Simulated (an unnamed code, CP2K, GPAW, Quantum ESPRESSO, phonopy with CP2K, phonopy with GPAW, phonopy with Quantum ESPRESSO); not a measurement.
## SnCl2 (P-3m1): frozen phonons in the unit cell

Aim: the zone-centre modes of SnCl2 (P-3m1) from the forces on displaced atoms, in more than one program.

Program: the unnamed code. Level of theory: DFT LDA, scalar-relativistic, plane waves, PAW (first level). Results are calculated unless marked as measured.

### Step 1. Set-up

The cell holds 3 atoms: 1 Sn and 2 Cl. Its edges and angles: a = 4.050 Å, b = 4.050 Å, c = 20.000 Å, α = 90.0°, β = 90.0°, γ = 120.0°. Vacuum lies along c.

### Step 2. A first look

A cheap run with smearing and empty bands tells whether the crystal has a gap, which sets the smearing width and the k meshes later on.

input.yaml

```yaml
crystal:
  lattice:
    - [4.05, 0.0, 0.0]
    - [-2.025, 3.5074, 0.0]
    - [0.0, 0.0, 20.0]
  atoms:
    - { symbol: Sn, position: [0.0, 0.0, 0.5] }
    - { symbol: Cl, position: [0.333333, 0.666667, 0.5675] }
    - { symbol: Cl, position: [0.666667, 0.333333, 0.4325] }
  periodic: [true, true, false]
kpoints:
  mp_grid: { grid: [6, 6, 1] }
hamiltonian:
  xc: lda
scf:
  occupations: { method: gaussian, width: 0.1 }
output:
  forces: true
  stress: true
  eigenvalues: true
```

Run with:

```sh
$ dft run input.yaml --threads 2 --pin off --max-ram 5120MiB --backend cpu --events-out ev --progress --plain --runs-dir out
```

Numbers of over 12 decimals in the logs are rounded to 6 here.

The program printed:

```text
Warning: crystal.periodic: the lattice vector that does not repeat stood 0.000° off the slab's normal, 20.000 Å along it as the deck builds it. The run solves the slab on a vector along the normal, 29.200 Å long, with every atom where it was (on the deck's vector they left 17.30 Å outside them, and the widest stretch free of ions among them is 1.35 Å). A fractional position that the run reports is one of the run's ce [...]
Warning: the atoms were moved onto the symmetric positions of the space group found under crystal.symmetry.tolerance 1.0e-5 (fractional; no operation is sought that the atoms, as they stand in a round, miss by more than twice it, and no atom is moved by as much as it), and the run uses the moved positions. Before a round's move an operation carried an atom to 4.05e-6 Å from where it should land, the largest such dist [...]
[...]
E_core_change = 0.805882  (= ΣΔE_core)
  E_smearing   = -0.000000  (= −TS)
  E_closure    = 0.000000  (closes the sum)
  Σ components = -7970.084871   (vs F -7970.084871, Δ=0.00e0)
--- Forces (eV/Å), atoms counted from 1 ---
  atom   1  Sn     0.00000000     0.00000000     0.00000000
  atom   2  Cl     0.00000000    -0.00000000     0.91021714
  atom   3  Cl    -0.00000000     0.00000000    -0.91021714
  max |Σ_I F_I| component: 5.55e-17 eV/Å
--- 2D stress c σ (N/m, compression-positive) ---
        3.704604      -0.000000       0.000000
        0.000000       3.704604       0.000000
        0.000000       0.000000       0.000000
  P = ½ c Tr σ = 3.7046 N/m
--- Band table (eV; the first three rows and the last of 7) ---
  k-point 0: bands = [... 10 lower, -9.0477, -9.0477, -8.6808, -7.2363, -4.3806, -2.3546, -2.3546, -0.4788]
  k-point 1: bands = [... 10 lower, -9.2800, -8.8561, -8.6338, -6.6825, -3.7313, -2.4960, -1.9656, -0.1668]
  k-point 2: bands = [... 10 lower, -9.5010, -8.8234, -8.6668, -6.4616, -3.2633, -1.3583, -1.3055, 0.2535]
  k-point 6: bands = [... 10 lower, -10.1929, -8.7316, -8.7316, -5.9646, -1.4202, -1.3641, -1.3641, 0.9310]
[key lines of the parts left out:]
SCF converged after 7 iterations
Free energy (F): -7970.084871 eV
Fermi energy:    -5.170416 eV
```

The job ended after 2.5 s (2 threads of Arm Neoverse V1, shared host; peak memory 0.51 GiB; 4.7 s of CPU time).

Numbers from this step:

| Quantity | Value |
| --- | --- |
| gap on the k-mesh | 1.584 eV |
| area per atom | 4.735 Å² |

A gap of 1.6 eV opens on this mesh, so the crystal is taken as an insulator.

### Step 3. Rough relaxation

The start is far from rest, so a first relaxation with loose thresholds takes it most of the way.

input.yaml: that of step 2 with these lines changed.

```diff
@@ -20 +20,6 @@
   eigenvalues: true
+relax:
+  adjacent_minimum: "off"
+  f_tol: 0.05
+  max_steps: 80
+  cell: { stress_2d_tol: 0.02 }
```

The program printed:

```text
[...]
Crystal: 3 atoms, lattice volume = 414.785 Å³
Basis set: ecut = 420 eV, 8101 PW (Γ)
Bands: 18, of which v1, the nominal top of the filled ones, is band 14 counted from 1 (13 counted from 0)
Symmetry: 12 space group operations
[...]
k-points: 7 of 36
[...]
SCF iter   1: F=—  HF=-7970.094610 eV  |F-HF|=—  |Δ(HF+E_count)|=         —  Δρ=2.87e-3  dr2=3.19e-2  ethr=1.77e-3  ⟨swp⟩=12.1  Hψ=1039  notcnv=0
[...]
SCF iter   9: F=-7970.084871 eV  HF=-7970.084871 eV  |F-HF|=2.55e-10  |Δ(HF+E_count)|=   2.34e-9  Δρ=2.74e-7  dr2=2.86e-10  ethr=2.28e-11  ⟨swp⟩=2.7  Hψ=472  notcnv=0
SCF 1 converged in 9 iterations: F = -7970.084871 eV  dr2 = 2.86e-10
[...]
-0.000000       0.004249       0.000000
       -0.000000       0.000000       0.000000
  P = ½ c Tr σ = 0.0042 N/m
--- Band table (eV; the first three rows and the last of 7) ---
  k-point 0: bands = [... 10 lower, -8.9256, -8.9256, -8.7806, -7.5431, -4.6119, -2.7184, -2.7184, -0.5115]
  k-point 1: bands = [... 10 lower, -9.1990, -8.8165, -8.7618, -7.1323, -3.9930, -2.9580, -2.4604, -0.1682]
  k-point 2: bands = [... 10 lower, -9.4944, -8.8271, -8.7598, -7.0357, -3.6527, -2.1862, -2.0638, -0.0287]
  k-point 6: bands = [... 10 lower, -10.0586, -8.8318, -8.8318, -6.7097, -2.3739, -2.3739, -2.0055, 0.9954]
--- Relaxed structure (6 steps of the walk, 6 accepted, 1 SCFs on fresh bases) ---
  F+E_penalty+E_count = -7970.27080665 eV   max|allowed force component| = 1.421e-3 eV/Å   (the final SCF, on the basis selected at the relaxed cell)
  cell:  # Å, volume = 432.5706 Å³
    - [4.135916, 0, 0]
    - [-2.067958, 3.581809, 0]
    - [0, 0, 29.200000]
  atoms:
    - { symbol: Sn, position: [0, 0, 0.342466] }
    - { symbol: Cl, position: [0.333333, 0.666667, 0.393410] }
    - { symbol: Cl, position: [0.666667, 0.333333, 0.291521] }
[key lines of the parts left out:]
SCF converged after 6 iterations
Free energy (F): -7970.270807 eV
Fermi energy:    -5.659114 eV
```

The job ended after 16 s (2 threads; peak memory 0.53 GiB; 31 s of CPU time).

Step by step:

| step | energy less that of the first step (eV) | largest force component (eV/Å) | volume (Å³) |
| --- | --- | --- | --- |
| 1 | 0.0000 | 0.9102 | 414.79 |
| 2 | -0.1794 | 0.1325 | 423.65 |
| 3 | -0.1837 | 0.0176 | 424.13 |
| 4 | -0.1847 | 0.0022 | 426.63 |
| 5 | -0.1855 | 0.0074 | 431.98 |
| 6 | -0.1856 | 0.0017 | 432.57 |
| 7* | -0.1859 | 0.0014 | 432.57 |

Relaxation steps marked * repeat the geometry before them on a plane-wave basis chosen anew for their cell, so energy and pressure can jump there.

The run keeps the 12 symmetry operations that it works with, so distortions that break them were not tested.

| cell as run | before | after | change |
| --- | --- | --- | --- |
| a (Å) | 4.050 | 4.136 | +2.1 % |
| b (Å) | 4.050 | 4.136 | +2.1 % |

The atoms that moved most (Å, along periodic axes as changes of fractional coordinates times the final cell, across vacuum about the mean position):

| atom | dx | dy | dz | length |
| --- | --- | --- | --- | --- |
| Cl2 | 0.000 | 0.000 | 0.138 | 0.138 |
| Cl3 | 0.000 | 0.000 | -0.138 | 0.138 |

The relaxed structure:

```cif
data_structure
_symmetry_space_group_name_H-M 'P 1'
_symmetry_Int_Tables_number 1
_cell_length_a 4.1359
_cell_length_b 4.1359
_cell_length_c 29.2000
_cell_angle_alpha 90.000
_cell_angle_beta 90.000
_cell_angle_gamma 120.000
_cell_volume 432.57
loop_
_atom_site_label
_atom_site_type_symbol
_atom_site_fract_x
_atom_site_fract_y
_atom_site_fract_z
_atom_site_occupancy
Sn1 Sn 0.00000 0.00000 0.34247 1
Cl2 Cl 0.33333 0.66667 0.39341 1
Cl3 Cl 0.66667 0.33333 0.29152 1
```

Numbers from this step:

```yaml
gap_on_the_k_mesh: 2.098 eV
area_per_atom: 4.938 Å²
```

### Step 4. Relaxing the cell and atoms

Harmonic phonons need atoms free of forces, and the cell at zero pressure is wanted, so the reference level first brings cell and atoms to rest.

input.yaml

```yaml
crystal:
  lattice:
    - [4.1359164318, 0.0, 0.0]
    - [-2.0679582159, 3.5818086979, 0.0]
    - [0.0, 0.0, 29.2]
  atoms:
    - { symbol: Sn, position: [0.0, 0.0, 0.3424657534] }
    - { symbol: Cl, position: [0.3333333333, 0.6666666667, 0.393410084] }
    - { symbol: Cl, position: [0.6666666667, 0.3333333333, 0.2915214228] }
  periodic: [true, true, false]
kpoints:
  mp_grid: { grid: [6, 6, 1] }
hamiltonian:
  xc: lda
scf:
  occupations: { method: gaussian, width: 0.02 }
output:
  forces: true
  stress: true
  eigenvalues: true
  write_density: true
  write_potential: true
  elf: true
  volumetric_format: npy
relax:
  adjacent_minimum: "off"
  f_tol: 0.005
  max_steps: 80
  cell: { stress_2d_tol: 0.02 }
```

The program printed:

```text
[...]
Crystal: 3 atoms, lattice volume = 432.571 Å³
Basis set: ecut = 420 eV, 8305 PW (Γ)
Bands: 18, of which v1, the nominal top of the filled ones, is band 14 counted from 1 (13 counted from 0)
Symmetry: 12 space group operations
[...]
k-points: 7 of 36
[...]
SCF iter   1: F=—  HF=-7970.284733 eV  |F-HF|=—  |Δ(HF+E_count)|=         —  Δρ=2.78e-3  dr2=4.21e-2  ethr=1.77e-3  ⟨swp⟩=13.6  Hψ=1059  notcnv=0
[...]
SCF iter   8: F=-7970.270807 eV  HF=-7970.270807 eV  |F-HF|=2.96e-10  |Δ(HF+E_count)|=   2.32e-8  Δρ=6.25e-7  dr2=1.88e-9  ethr=3.57e-10  ⟨swp⟩=16.4  Hψ=1260  notcnv=0
SCF 1 converged in 8 iterations: F = -7970.270807 eV  dr2 = 1.88e-9
[...]
relax step   1: F+E_penalty+E_count = -7970.27080665 eV  Δ(F+E_penalty+E_count) = +0.000e0 eV  max|allowed force component| = 1.428e-3 eV/Å  Δτ_max = 0.0000 Å  P = +0.004 N/m  Ω = 432.571 Å³  fix = [c, alpha, beta]  reactions: c +0.000 N/m  (8 SCF iters, dr2 threshold 1.00e-7 eV, accepted)
[...]
SCF 2 converged in 7 iterations: F = -7970.270807 eV  dr2 = 3.01e-13
relax step   2: F+E_penalty+E_count = -7970.27080665 eV  Δ(F+E_penalty+E_count) = -6.294e-10 eV  max|allowed force component| = 1.420e-3 eV/Å  Δτ_max = 0.0000 Å  P = +0.004 N/m  Ω = 432.571 Å³  fix = [c, alpha, beta]  reactions: c +0.000 N/m  stress off target by 4.25e-3 N/m on what of the cell is left free  SCF on the basis re-selected at this cell (its energy is not comparable with the rows above)  (7 SCF iters)
[...]
WARN: The output density's exchange-correlation potential varies sharply where the density is thin. Do not read a vacuum level from v_tot or v_xc, or from such a field of the output density. On a cell that repeats whose density bears no net charge and no dipole along the vacuum's axis use v_es (v_loc + v_h of the components); under efield.dipole_correction with no amplitude use v_es + v_field, which holds any externa [...]
SCF converged after 7 iterations
Free energy (F): -7970.270807 eV
[...]
Internal energy: -7970.270807 eV  (E = F + TS)
E sigma→0 (E₀):  -7970.270807 eV
Fermi energy:    -5.660694 eV
[...]
--- Forces (eV/Å), atoms counted from 1 ---
  atom   1  Sn     0.00000000     0.00000000     0.00000000
  atom   2  Cl     0.00000000    -0.00000000     0.00142015
  atom   3  Cl     0.00000000     0.00000000    -0.00142015
  max |Σ_I F_I| component: 3.70e-17 eV/Å
--- 2D stress c σ (N/m, compression-positive) ---
        0.004248      -0.000000       0.000000
        0.000000       0.004248       0.000000
        0.000000       0.000000       0.000000
  P = ½ c Tr σ = 0.0042 N/m
--- Band table (eV; the first three rows and the last of 7) ---
  k-point 0: bands = [... 10 lower, -8.9256, -8.9256, -8.7806, -7.5431, -4.6119, -2.7184, -2.7184, -0.5115]
  k-point 1: bands = [... 10 lower, -9.1990, -8.8165, -8.7618, -7.1323, -3.9930, -2.9580, -2.4604, -0.1682]
  k-point 2: bands = [... 10 lower, -9.4944, -8.8271, -8.7598, -7.0357, -3.6527, -2.1862, -2.0638, -0.0287]
  k-point 6: bands = [... 10 lower, -10.0586, -8.8318, -8.8318, -6.7097, -2.3739, -2.3739, -2.0055, 0.9954]
--- Relaxed structure (1 steps of the walk, 1 accepted, 1 SCFs on fresh bases) ---
[...]
cell:  # Å, volume = 432.5706 Å³
    - [4.135916, 0.0, 0.0]
    - [-2.067958, 3.581809, 0.0]
    - [0.0, 0.0, 29.2]
  atoms:
    - { symbol: Sn, position: [0.0, 0.0, 0.342466] }
    - { symbol: Cl, position: [0.333333, 0.666667, 0.393410084] }
    - { symbol: Cl, position: [0.666667, 0.333333, 0.291521] }
```

It took 5.2 s on 2 threads; peak memory 0.53 GiB.

Little changed from the start: no atom moved by 0.005 Å and no cell edge by 0.1 %.

### Step 5. Tight relaxation

Linear response wants forces and stress near zero, so the relaxation is tightened. Mesh or smearing change with it, which can move the cell a little.

input.yaml: that of step 4 with these lines changed.

```diff
@@ -15,3 +15,3 @@
 scf:
-  occupations: { method: gaussian, width: 0.02 }
+  occupations: { method: fixed }
 output:
@@ -26,4 +26,4 @@
   adjacent_minimum: "off"
-  f_tol: 0.005
-  max_steps: 80
-  cell: { stress_2d_tol: 0.02 }
+  f_tol: 0.001
+  max_steps: 60
+  cell: { stress_2d_tol: 0.002 }
```

The program printed:

```text
[...]
Crystal: 3 atoms, lattice volume = 432.571 Å³
Basis set: ecut = 420 eV, 8305 PW (Γ)
Bands: 18, of which v1, the nominal top of the filled ones, is band 14 counted from 1 (13 counted from 0)
Symmetry: 12 space group operations
[...]
k-points: 7 of 36
[...]
SCF iter   1: F=—  HF=-7970.285785 eV  |F-HF|=—  |Δ(HF+E_count)|=         —  Δρ=2.81e-3  dr2=4.46e-2  ethr=1.77e-3  ⟨swp⟩=6.1  Hψ=679  notcnv=0  defer=11
[...]
SCF iter   9: F=-7970.270807 eV  HF=-7970.270807 eV  |F-HF|=3.18e-11  |Δ(HF+E_count)|=  6.61e-10  Δρ=4.88e-8  dr2=9.51e-12  ethr=1.86e-12  ⟨swp⟩=6.9  Hψ=809  notcnv=0
SCF 1 converged in 9 iterations: F = -7970.270807 eV  dr2 = 9.51e-12
[...]
relax step   1: F+E_penalty+E_count = -7970.27080665 eV  Δ(F+E_penalty+E_count) = +0.000e0 eV  max|allowed force component| = 1.421e-3 eV/Å  Δτ_max = 0.0000 Å  P = +0.004 N/m  Ω = 432.571 Å³  fix = [c, alpha, beta]  reactions: c +0.000 N/m  (9 SCF iters, dr2 threshold 1.00e-7 eV, accepted)
[...]
relax step   2: F+E_penalty+E_count = -7970.27080696 eV  Δ(F+E_penalty+E_count) = -3.078e-7 eV  max|allowed force component| = 7.782e-4 eV/Å  Δτ_max = 0.0005 Å  P = -0.003 N/m  Ω = 432.573 Å³  energy of the carried Pulay correction = -3.700e-8 eV  fix = [c, alpha, beta]  reactions: c -0.000 N/m  (5 SCF iters, dr2 threshold 1.26e-10 eV, accepted)
[...]
relax step   4: F+E_penalty+E_count = -7970.27080715 eV  Δ(F+E_penalty+E_count) = +4.911e-11 eV  max|allowed force component| = 5.247e-7 eV/Å  Δτ_max = 0.0000 Å  P = -0.000 N/m  Ω = 432.570 Å³  fix = [c, alpha, beta]  reactions: c -0.000 N/m  stress off target by 1.32e-4 N/m on what of the cell is left free  SCF on the basis re-selected at this cell (its energy is not comparable with the rows above)  (10 SCF iters)
basis re-selected at this cell: Δ(F+E_penalty+E_count) = +4.911e-11 eV, ΔP = -0.000 N/m vs the last step (what re-selecting the basis moved, of the pressure what is left beyond the Pulay correction that the steps carried, after the strain that the cell walked since its last selection, with what the two solves' SCF thresholds leave and, on support functions, any second-order correction that the steps lacked; it is no  [...]
[...]
SCF converged after 10 iterations
Free energy (F): -7970.270807 eV
[...]
Internal energy: -7970.270807 eV  (E = F + TS)
E sigma→0 (E₀):  -7970.270807 eV
Fermi energy:    -6.710929 eV
[...]
--- 2D stress c σ (N/m, compression-positive) ---
       -0.000132       0.000000       0.000000
        0.000000      -0.000132       0.000000
        0.000000       0.000000      -0.000000
  P = ½ c Tr σ = -0.0001 N/m
--- Band table (eV; the first three rows and the last of 7) ---
  k-point 0: bands = [... 10 lower, -8.9253, -8.9253, -8.7811, -7.5434, -4.6121, -2.7188, -2.7188, -0.5115]
  k-point 1: bands = [... 10 lower, -9.1990, -8.8164, -8.7623, -7.1328, -3.9933, -2.9588, -2.4611, -0.1683]
  k-point 2: bands = [... 10 lower, -9.4947, -8.8271, -8.7602, -7.0366, -3.6533, -2.1876, -2.0651, -0.0295]
  k-point 6: bands = [... 10 lower, -10.0586, -8.8321, -8.8321, -6.7109, -2.3759, -2.3759, -2.0063, 0.9958]
--- Relaxed structure (3 steps of the walk, 3 accepted, 1 SCFs on fresh bases) ---
[...]
cell:  # Å, volume = 432.5700 Å³
    - [4.135913, 0.0, 0]
    - [-2.067957, 3.581806, 0]
    - [0, 0, 29.2]
  atoms:
    - { symbol: Sn, position: [0, 0, 0.342466] }
    - { symbol: Cl, position: [0.333333, 0.666667, 0.393422] }
    - { symbol: Cl, position: [0.666667, 0.333333, 0.291509] }
```

Run time: 9.6 s. Hardware: 2 threads; peak memory 0.54 GiB; 19 s of CPU time.

Little changed from the start: no atom moved by 0.005 Å and no cell edge by 0.1 %.

Numbers from this step:

- gap on the k-mesh: 2.099 eV

[end of part 1 of 3]

[Host names and launcher messages were left out of these logs when they were recorded.]

[Logs are printed without paths, hosts, clocks, repeated set-up lines and the standing remarks that a program may print on its own settings, such as how far it seeks lower states.]

[Hosts, paths, dates, database ids (printed as entryN), source tags and the programs' standing remarks are cut or masked in the printed files.]

[This study's Quantum ESPRESSO runs used version 7.5.]
